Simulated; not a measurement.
Records of electronic-structure calculations.

```
! title: Surface bands of Al(111), 19 layers
! method: plane-wave DFT, PBEsol, built-in PAW
! program: unnamed code
! settings of one run: cutoff 420 eV, 18×18×1 k-mesh, Fermi-Dirac occupations, smearing width 0.05 eV, surface Al(111), 19 layers
! cost: 3 runs, 19 min in all on 2 threads of Arm Neoverse N1, shared host (the runs of this entry)
! notes: The program’s warnings: xc potential rough in thin density. The in-plane lattice is held at a typed value, so part of the relaxation answers the strain against the functional’s own lattice constant. Image-potential states are missing at this level, since the potential falls off too fast in the vacuum.
! work function: 4.11 eV
! surface-weighted level nearest the Fermi level at K: -0.628 eV
CELL_PARAMETERS angstrom
2.86378 0.00000 0.00000
1.43189 2.48011 0.00000
0.00000 0.00000 60.08883
ATOMIC_POSITIONS crystal
Al 0.00000 0.00000 0.15142
Al 0.33333 0.33333 0.19007
Al 0.66667 0.66667 0.22820
Al 0.00000 0.00000 0.26652
Al 0.33333 0.33333 0.30543
Al 0.66667 0.66667 0.34435
Al 0.00000 0.00000 0.38326
Al 0.33333 0.33333 0.42217
Al 0.66667 0.66667 0.46109
Al 0.00000 0.00000 0.50000
Al 0.33333 0.33333 0.53891
Al 0.66667 0.66667 0.57783
Al 0.00000 0.00000 0.61674
Al 0.33333 0.33333 0.65565
Al 0.66667 0.66667 0.69457
Al 0.00000 0.00000 0.73348
Al 0.33333 0.33333 0.77180
Al 0.66667 0.66667 0.80993
Al 0.00000 0.00000 0.84858
```

[Logs are printed without paths, hosts, clocks, repeated set-up lines and the standing remarks that a program may print on its own settings, such as how far it seeks lower states.]

[Hosts, paths, dates, database ids (printed as entryN), source tags and the programs' standing remarks are cut or masked in the printed files.]

[Maps of the electrostatic potential energy from the program leave out the sawtooth potential of an applied field or a dipole correction, so their vacuum need not be flat; planar profiles and work functions include it.]
